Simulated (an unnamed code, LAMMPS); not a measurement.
# Charge trapping in glassy 63SiO2-37Na2O (mol %) (114 atoms), part 2 of 4

Aim: add and remove one electron in glassy 63SiO2-37Na2O (mol %) (114 atoms), with atoms held and relaxed, and read trapping energy and localisation.

unnamed code; Kohn-Sham DFT, PBE, PAW (set soft_2), plane waves.

The cell: 24 Si, 28 Na and 62 O. The quench rate of 10 K/ps is many orders above laboratory rates. The network of bonds at the start is that of the classical potential that made the cell. The Brillouin zone is sampled at Γ only, in a cell whose shortest periodic width is 11 Å.

So far. Step 2 (Single point at the start): The r.m.s. force at the start is 1.4 eV/Å. Step 3 (Relaxation): The relaxation converged after 22 steps, 12.3 eV below its start, with a largest force component of 0.037 eV/Å.

### Step 4. Single point at the relaxed geometry

The electronic structure is read at the final geometry, in a run of its own.

The input, input.yaml:

```yaml
crystal:
  lattice:
    - [11.40595, 0.0, 0.0]
    - [0.0, 11.40595, 0.0]
    - [0.0, 0.0, 11.40595]
  atoms:
    - { symbol: Si, position: [0.65465, 0.91263, 0.03887] }
    - { symbol: Si, position: [0.53948, 0.27257, 0.65668] }
    - { symbol: Si, position: [0.19388, 0.65713, 0.45803] }
    - { symbol: Si, position: [0.79501, 0.19026, 0.68841] }
    - { symbol: Si, position: [0.6747, 0.99049, 0.28955] }
    - { symbol: Si, position: [0.56741, 0.53804, 0.23302] }
    [... 102 atom lines left out ...]
    - { symbol: O, position: [0.13687, 0.74149, 0.11666] }
    - { symbol: O, position: [0.20296, 0.61234, 0.82333] }
    - { symbol: O, position: [0.28844, 0.76497, 0.47543] }
    - { symbol: O, position: [0.82749, 0.52103, 0.94304] }
    - { symbol: O, position: [0.2688, 0.21097, 0.88745] }
    - { symbol: O, position: [0.86873, 0.39034, 0.44287] }
kpoints:
  mp_grid: { grid: [1, 1, 1] }
hamiltonian:
  xc: pbe
scf:
  occupations: { method: fixed }
output:
  forces: true
  stress: true
  populations: intrinsic
  dos:
    method: { smearing: { sigma: 0.08 } }
    de: 0.1
    projected: { site_lists: { Na: [Na], O: [O], Si: [Si] } }
  eigenvalues: true
  write_density: true
  write_potential: true
  volumetric_format: npy
```

Started as:

```console
$ dft run input.yaml --threads 4 --pin off --max-ram 8192MiB --backend cpu --events-out ev --progress --plain --runs-dir out
```

Numbers of over 12 decimals in the logs are rounded to 6 here.

What it wrote:

```text
[...]
Crystal: 114 atoms, lattice volume = 1483.865 Å³
Basis set: ecut = 420 eV, 28991 PW (Γ), exchange–correlation on 160×160×160 points (8 copies of the dense FFT grid, shifted against one another)
Bands: 474, of which v1, the nominal top of the filled ones, is band 360 counted from 1 (359 counted from 0)
Symmetry: 1 space group operations
[...]
k-points: 1
[...]
SCF iter   1: F=—  HF=-92177.947841 eV  |F-HF|=—  |Δ(HF+E_count)|=         —  Δρ=1.82e-3  dr2=7.21e-2  ethr=1.77e-3  ⟨swp⟩=5.0  Hψ=1603  notcnv=0  defer=109
[...]
SCF iter   9: F=-92177.934919 eV  HF=-92177.934919 eV  |F-HF|=9.31e-10  |Δ(HF+E_count)|=   1.76e-7  Δρ=2.12e-6  dr2=5.85e-8  ethr=1.39e-11  ⟨swp⟩=19.0  Hψ=4058  notcnv=0
SCF 1 converged in 9 iterations: F = -92177.934919 eV  dr2 = 5.85e-8
[...]
SCF converged after 9 iterations
Free energy (F): -92177.934919 eV
[...]
Internal energy: -92177.934919 eV  (E = F + TS)
E sigma→0 (E₀):  -92177.934919 eV
Fermi energy:    4.286835 eV
[...]
--- Forces (eV/Å), atoms counted from 1 ---
  atom   1  Si    -0.01673193     0.00341845    -0.00488751
  atom   2  Si     0.01099796     0.02668412    -0.01033740
  atom   3  Si     0.01806240    -0.01415790    -0.01413698
  atom   4  Si    -0.00941304     0.01292107     0.00318727
  atom   5  Si    -0.00242590    -0.00299494    -0.00351604
  atom   6  Si    -0.01766531     0.00771583     0.03498953
  atom   7  Si     0.01796209    -0.00586070     0.00196592
  atom   8  Si     0.00123897    -0.00182052     0.00490934
  atom   9  Si     0.00861784    -0.00935453    -0.00348074
  atom  10  Si     0.01649144    -0.00033855     0.00573272
  atom  11  Si     0.01584763    -0.00019567    -0.00148236
  atom  12  Si     0.00593491    -0.00298406     0.00031468
  atom  13  Si     0.02023961    -0.03506302    -0.01002590
  atom  14  Si     0.00413041    -0.00378293    -0.00276985
[...]
atom 113  O     -0.01181852    -0.00307323    -0.00382857
  atom 114  O      0.00775606     0.00101244     0.00769010
  max |Σ_I F_I| component: 7.04e-5 eV/Å
--- Stress (GPa, compression-positive) ---
        2.123875      -1.366747      -0.553783
       -1.366747       0.867273      -0.217244
       -0.553782      -0.217243       2.189564
  P = ⅓ Tr σ = 1.7269 GPa (17.269 kbar)
--- Band table (eV) ---
[...]
--- intrinsic populations: 114 sites ---
  site symbol       q [e]
     0     Si      2.3536
     1     Si      2.3667
     2     Si      2.2862
[...]
113      O      7.0809
  spilling = 0.000000 (of n_electrons = 720.000000)
```

The job ended after 41 s (4 threads of AMD EPYC 7R43, shared host; peak memory 2.2 GiB; 2.5 min of CPU time).

Read from the output:

```
free energy                                      : -92177.9349 eV
free energy per atom                             : -808.5784 eV/atom
SCF cycles                                       : 9
pressure                                         : 1.727 GPa
r.m.s. force component                           : 0.0077 eV/Å
longest force                                    : 0.04171 eV/Å
Fermi energy                                     : 4.287 eV
gap (highest filled to lowest empty level) : 3.054 eV
```

Intrinsic-atomic-orbital charges by element and coordination:

| element | coordination | atoms | mean charge (e) | spread | least | most |
| --- | --- | --- | --- | --- | --- | --- |
| Na | all | 28 | 0.790 | 0.0113 | 0.769 | 0.815 |
| Na | 3 | 1 | 0.795 | 0 | 0.795 | 0.795 |
| Na | 4 | 7 | 0.783 | 0.008 | 0.769 | 0.794 |
| Na | 5 | 11 | 0.786 | 0.0078 | 0.774 | 0.796 |
| Na | 6 | 9 | 0.798 | 0.012 | 0.773 | 0.815 |
| O | all | 62 | -0.987 | 0.091 | -1.13 | -0.874 |
| O | 2 | 4 | -0.883 | 0.0053 | -0.889 | -0.874 |
| O | 3 | 22 | -0.911 | 0.0308 | -1.04 | -0.885 |
| O | 4 | 19 | -1.01 | 0.0769 | -1.11 | -0.906 |
| O | 5 | 16 | -1.09 | 0.0469 | -1.13 | -0.921 |
| O | 6 | 1 | -1.07 | 0 | -1.07 | -1.07 |
| Si | all | 24 | 1.63 | 0.0695 | 1.47 | 1.72 |

States in the cell by windows of 1 eV, zero at the Fermi level; the larger projections on atomic orbitals stand beside the total:

```csv
from (eV),to (eV),total,O p,Si p,O s
-18,-17,33.3,0.8,3.8,25.8
-17,-16,20.2,0.3,2.5,16.2
-16,-15,2.5,0.0,0.4,2.1
-15,-11,0.0,0.0,0.0,0.0
-11,-10,5.7,3.8,0.3,0.3
-10,-9,8.2,5.4,0.6,0.4
-9,-8,14.7,10.2,1.6,0.8
-8,-7,19.0,14.1,3.2,0.5
-7,-6,20.3,15.5,3.7,0.4
-6,-5,21.4,16.8,2.3,1.3
-5,-4,59.6,49.2,4.6,2.8
-4,-3,64.3,57.0,3.0,1.5
-3,-2,60.7,56.1,1.7,0.7
-2,-1,74.4,70.0,1.7,0.4
-1,0,22.8,22.0,0.2,0.1
0,1,0.9,0.9,0.0,0.0
1,2,0.0,0.0,0.0,0.0
2,3,0.4,0.0,0.0,0.1
3,4,1.6,0.0,0.0,0.4
4,5,10.0,1.1,0.6,1.5
```

The curve was stored every 0.100 eV, coarse against its broadening of 0.08 eV, so these counts are rough.

With fixed occupations the program's Fermi level is the highest filled level; weight inside the gap is the broadening of levels at its edges.

Between -26 and -18 eV lie 236 more states.

The stored curve holds about 664 of the 720 electrons; the rest, give or take the few that broadening carries across the Fermi level, lie in deeper levels below its range.

The levels nearest the highest filled one (over half full), pooled over k-points and spins:

| level less the highest filled one (eV) | occupation |
| --- | --- |
| -0.594 | 2 |
| -0.582 | 2 |
| -0.511 | 2 |
| -0.300 | 2 |
| -0.269 | 2 |
| 0 | 2 |
| 3.05 | 0 |
| 4.55 | 0 |
| 4.66 | 0 |
| 4.76 | 0 |
| 4.78 | 0 |
| 4.91 | 0 |

Valence density in the ac plane at fractional y = 0.387, with atoms of Si and Na and O within 0.2 Å of it. It is the smooth field of the valence electrons, not physical close to the nuclei.

Ten steps, logarithmic in the rise over the least value, from '_' (0 e/Å³) to '@' (13 e/Å³), each cell a mean:
```
--....::....________..::======--::::==**####++::......____..--==
..::==++==--..______..::--====--::--++##%%%%++::..______________
..==##%%##==::________..::----::..::--++**++--..________________
..==**####==::......____..::::----::::::::::....________________
__::--==--::..--****--....::==**++--::..____..::::..____________
____......__..==%%%%++....--**####==::______::==--..____________
______________::++++--....::++**++==::______..::::......::..____
________________..::....__..::::::::..____________..::------....
::::::::..__....::--==::..____....::::..____________::------::..
==++****==::::::==++++==::..__..::====--::__________..::::::..::
++##%%%%**--::--==++++--::____..==****++--..________..::::::..::
--++##**++--....------::..____..--++**==::..______..--==++==--::
..::----::::::::::::..__________..::--::..______..::++####**--::
______..::--====--::..____________________....__..--**%%%%**--..
______..::==****++--..__________________..::::..__..--++++==::..
________::==****++::..______....::--::........______........____
________..::--==--..________::==****++--..______________________
____________......________..::++##%%**--..______________________
____________________________::==****++--..______........________
______________________________..::::::..____..::==++==::..______
________..__________________________________..==**####==::______
--..______________________________________..::==**####==::..--==
%%==______________________....________......::--======::..==%%@@
%%==..________________..::--::::......--------::::::::....==%%@@
```
Columns run along a (11.4 Å), rows up along c (11.4 Å). Atoms in or near the plane, at fractional coordinates: Si at (0.21, 0.50), Si at (0.94, 0.57), Na at (0.98, 0.03), O at (0.53, 0.26), O at (0.10, 0.87), O at (0.64, 0.94), O at (0.08, 0.55), O at (0.87, 0.44).

Electrostatic potential energy in the ac plane at fractional y = 0.387, with atoms of Si and Na and O within 0.2 Å of it. With pseudopotentials it is smooth inside the atoms' cores, unlike the true potential.

Ten even steps from '_' (-42 eV) to '@' (10 eV), each cell a mean:
```
##%%@@@@@@@@@@@@@@@@@@@@%%####**++**##==..::**##%%%%@@@@@@%%##**
@@@@%%**##@@@@@@@@@@@@@@%%##==____..++::__..**@@@@@@@@@@@@@@@@@@
@@%%--__::##@@@@@@@@@@@@@@%%==____..++**==**%%@@@@@@@@@@@@@@@@@@
@@@@==..--%%@@@@%%%%@@@@@@%%##====++##@@@@@@@@@@@@@@@@@@@@@@@@@@
@@@@@@%%%%@@@@##++==##%%@@@@##==++%%@@@@@@@@%%%%%%%%@@@@@@@@@@@@
@@@@@@@@@@@@%%**..__++%%@@%%==..::##@@@@@@@@%%**##%%@@@@@@@@@@@@
@@@@@@@@@@@@@@%%**++##@@@@@@##==++%%@@@@@@@@%%%%%%%%@@@@@@@@@@@@
@@@@@@@@@@@@@@@@@@@@@@@@@@@@@@@@@@@@@@@@@@@@@@@@@@@@@@@@%%%%%%@@
%%@@@@@@@@@@@@@@@@@@@@@@@@@@@@@@@@@@@@@@@@@@@@@@@@@@@@%%##++++**
**++--==%%%%%%%%%%**++%%@@@@@@@@@@%%%%@@@@@@@@@@@@@@@@##--____..
++..____==++::::++**##@@@@@@@@@@@@++==**@@@@@@@@@@@@@@##::______
##++::--++..____..**%%@@@@@@@@@@@@**++##@@@@@@@@@@@@@@##++--::==
@@@@@@%%##--____::**%%@@@@@@@@@@@@@@@@@@@@@@@@@@@@@@**....==%%%%
@@@@@@@@%%##++++##%%@@@@@@@@@@@@@@@@@@@@@@%%%%%%@@@@++____==@@@@
@@@@@@@@@@%%==--##@@@@@@@@%%@@@@@@@@@@@@%%%%%%%%@@@@@@****%%@@@@
@@@@@@@@@@%%====##@@@@@@@@@@@@@@@@@@@@@@@@%%%%%%@@@@@@@@@@@@@@@@
@@@@@@@@@@@@@@%%@@@@@@@@@@@@@@%%====##@@@@@@@@@@@@@@@@@@@@@@@@@@
@@@@@@@@@@@@@@@@@@@@@@@@@@@@@@**..__--@@@@@@@@@@@@@@@@@@@@@@@@@@
@@@@@@@@@@@@@@@@@@@@@@@@@@@@@@%%++==##@@@@@@@@@@@@@@@@@@@@@@@@@@
@@@@@@@@@@@@@@@@@@@@@@@@@@@@@@@@@@@@@@@@@@@@@@@@%%##%%@@@@@@@@@@
@@@@@@@@@@@@@@@@@@@@@@@@@@@@@@@@@@@@@@@@@@@@@@%%==..::##@@@@@@@@
##%%@@@@@@@@@@@@@@@@@@@@@@@@@@@@@@@@@@@@@@@@%%##==..--%%@@%%##**
::##%%@@@@@@@@@@@@@@@@@@@@@@@@@@@@@@@@@@@@%%##******%%@@@@##::__
..##@@@@@@@@@@@@@@@@@@@@@@@@@@@@@@@@@@@@%%%%**++**##@@@@@@##..__
```
Columns run along a (11.4 Å; values clipped at the 3rd and 97th percentile), rows up along c (11.4 Å). Atoms in or near the plane, at fractional coordinates: Si at (0.21, 0.50), Si at (0.94, 0.57), Na at (0.98, 0.03), O at (0.53, 0.26), O at (0.10, 0.87), O at (0.64, 0.94), O at (0.08, 0.55), O at (0.87, 0.44).

Filled and empty levels are parted by 3.05 eV (at Γ alone); a semilocal functional tends to put such gaps too low. In a disordered cell it changes from sample to sample, and tail or defect levels can set it. Mean intrinsic-atomic-orbital charges: Na +0.79, O -0.99, Si +1.63 e.

### Step 5. An extra electron, atoms held

The electron count changes by one with the atoms held: a vertical process, on a uniform background, with spin and a narrow Fermi–Dirac smearing. Its energy against the neutral cell hangs on the program's zero of potential.

The input, input.yaml:

```yaml
crystal:
  lattice:
    - [11.40595, 0.0, 0.0]
    - [0.0, 11.40595, 0.0]
    - [0.0, 0.0, 11.40595]
  atoms:
    [... the 114 atom lines of step 4 ...]
total_charge: -1
kpoints:
  mp_grid: { grid: [1, 1, 1] }
hamiltonian:
  xc: pbe
scf:
  occupations: { method: fermi_dirac, width: 0.01 }
  lower_state_search: "off"
output:
  forces: true
  stress: true
  populations: true
  dos:
    method: { smearing: { sigma: 0.08 } }
    de: 0.1
    projected: { site_lists: { Na: [Na], O: [O], Si: [Si] } }
  eigenvalues: true
  write_density: true
  write_potential: true
  volumetric_format: npy
magnetization:
  spin_polarized: true
  initial_magnetization: 1
```

What it wrote:

```text
[...]
Crystal: 114 atoms, lattice volume = 1483.865 Å³
Basis set: ecut = 420 eV, 28991 PW (Γ), exchange–correlation on 160×160×160 points (8 copies of the dense FFT grid, shifted against one another)
Bands: 475, of which v1, the nominal top of the filled ones, is band 361 counted from 1 (360 counted from 0)
Symmetry: 1 space group operations
[...]
k-points: 1
[...]
Starting moments: Σ|m| = 1 μB on 114 of 114 sites
[...]
SCF iter   1: F=—  HF=-92221.581865 eV  |F-HF|=—  |Δ(HF+E_count)|=         —  Δρ=4.64e-2 (↑4.54e-2 ↓4.64e-2)  dr2=1.38e2  dr2_m=9.08e-3  M=1.000 μB ∫|m|=1.004 μB  β_m=1.00  ethr=3.10e-3  ⟨swp⟩=6.0  Hψ=3862  notcnv=0  defer=34
[...]
spin=Collinear: Resta preconditioning applied to the charge; magnetization (m = ρ↑ − ρ↓) channel mixes plain (no charge-response kernel on spin).
SCF iter   2: F=—  HF=-92190.801833 eV  |F-HF|=—  |Δ(HF+E_count)|=         —  Δρ=2.80e-2 (↑2.79e-2 ↓2.80e-2)  dr2=5.70e1  dr2_m=2.67e-4  M=0.977 μB ∫|m|=1.013 μB  β_m=0.30  ethr=3.10e-3  ⟨swp⟩=2.0  Hψ=1776  notcnv=0  defer=212
[...]
SCF iter   9: F=—  HF=-92170.625036 eV  |F-HF|=—  |Δ(HF+E_count)|=   2.64e-3  Δρ=1.83e-4 (↑1.83e-4 ↓1.43e-4)  dr2=9.29e-4  dr2_m=1.26e-4  M=0.645 μB ∫|m|=0.667 μB  β_m=0.30  ethr=4.12e-7  ⟨swp⟩=2.0  Hψ=1468  notcnv=0  defer=216
[...]
spin-set hold released at iteration 9 (site moments contracting): the magnetisation degrees of freedom join the quasi-Newton model from the next iteration; the mixer history was flushed
SCF iter  10: F=—  HF=-92170.625475 eV  |F-HF|=—  |Δ(HF+E_count)|=   4.39e-4  Δρ=1.41e-4 (↑1.41e-4 ↓1.08e-4)  dr2=5.84e-4  dr2_m=7.71e-5  M=0.627 μB ∫|m|=0.648 μB  β_m=0.65  ethr=1.29e-7  ⟨swp⟩=2.0  Hψ=736  notcnv=0  defer=216
[...]
SCF iter  23: F=-92170.626237 eV  HF=-92170.626237 eV  |F-HF|=1.46e-9  |Δ(HF+E_count)|=   8.72e-8  Δρ=2.14e-7 (↑1.88e-7 ↓2.14e-7)  dr2=9.54e-10  dr2_m=4.48e-10  M=0.102 μB ∫|m|=0.105 μB  ethr=1.00e-12  ⟨swp⟩=6.0  Hψ=5710  notcnv=0
SCF 1 converged in 23 iterations: F = -92170.626237 eV  dr2 = 9.54e-10
[...]
SCF converged after 23 iterations
Magnetization: 0.1025 μB (360.5512 up, 360.4488 down)
Absolute magnetization: 0.1055 μB (∫|ρ↑−ρ↓|, with the PAW one-centre terms)
[...]
Per-site moments (μB) at R_I (Å): [(9.864821486913184e-5, 0.652730), (7.546144394763124e-5, 0.656911), (0.00010236, 0.666708), (8.278446564363594e-5, 0.651596), (7.123034315341388e-5, 0.671240), [...]
Free energy (F): -92170.626237 eV
[...]
Internal energy: -92170.612480 eV  (E = F + TS)
E sigma→0 (E₀):  -92170.619359 eV
Entropy (-TS):   -0.013758 eV (-0.121 meV/atom)
Fermi energy:    7.303994 eV
[...]
--- Forces (eV/Å), atoms counted from 1 ---
  atom   1  Si     0.00697664     0.00606704     0.04665561
  atom   2  Si     0.02618282     0.02925117    -0.03115353
  atom   3  Si    -0.03624220    -0.04804099    -0.08324244
  atom   4  Si     0.04977656     0.01027365    -0.01204984
  atom   5  Si     0.02157651     0.02511327    -0.00850632
  atom   6  Si    -0.02944667    -0.02816388     0.05949003
  atom   7  Si    -0.02536340    -0.02844947    -0.02734422
  atom   8  Si    -0.01004980    -0.03697606     0.04443347
  atom   9  Si    -0.03692679    -0.00639745    -0.09792032
  atom  10  Si    -0.04258828    -0.03277367     0.05363787
  atom  11  Si    -0.02652967     0.00306821     0.11782788
  atom  12  Si     0.02325903    -0.01220522    -0.01931910
  atom  13  Si     0.02896958    -0.01878090     0.06306845
  atom  14  Si    -0.04083973     0.03797062     0.05083358
[...]
atom 113  O      0.01415983     0.00348291    -0.07551730
  atom 114  O     -0.03465916     0.00764673     0.04614770
  max |Σ_I F_I| component: 1.05e-4 eV/Å
--- Stress (GPa, compression-positive) ---
        2.240113      -1.339958      -0.548584
       -1.339958       0.983437      -0.203531
       -0.548583      -0.203530       2.288862
  P = ⅓ Tr σ = 1.8375 GPa (18.375 kbar)
--- Band table (eV) ---
[...]
--- Löwdin populations: 114 sites ---
  site symbol       q [e]    m [muB]
     0     Si      2.3417     0.0004
     1     Si      2.3554     0.0003
     2     Si      2.2745     0.0005
[...]
113      O      6.9868     0.0006
  spilling = 0.009097 (of n_electrons = 721.000000)
```

Elapsed: 2.4 min, on 4 threads; peak memory 3.7 GiB.

An extra electron, atoms held: the energy stands 7.31 eV above that of the reference, with a moment of 0.10 μB. An odd electron should give 1 μB; this run ended with the carrier shared between both spins.

The levels nearest the highest filled one (over half full), pooled over k-points and spins:

```
level less the highest filled one (eV)  occupation
                                 -3.31           1
                                 -3.11           1
                                 -3.11           1
                                     0       0.551
                                0.0041       0.449
                                  1.50           0
                                  1.50           0
                                  1.61           0
```

[end of part 2 of 4]

[Logs are printed without paths, hosts, clocks, repeated set-up lines and the standing remarks that a program may print on its own settings, such as how far it seeks lower states.]

[Hosts, paths, dates, database ids (printed as entryN), source tags and the programs' standing remarks are cut or masked in the printed files.]
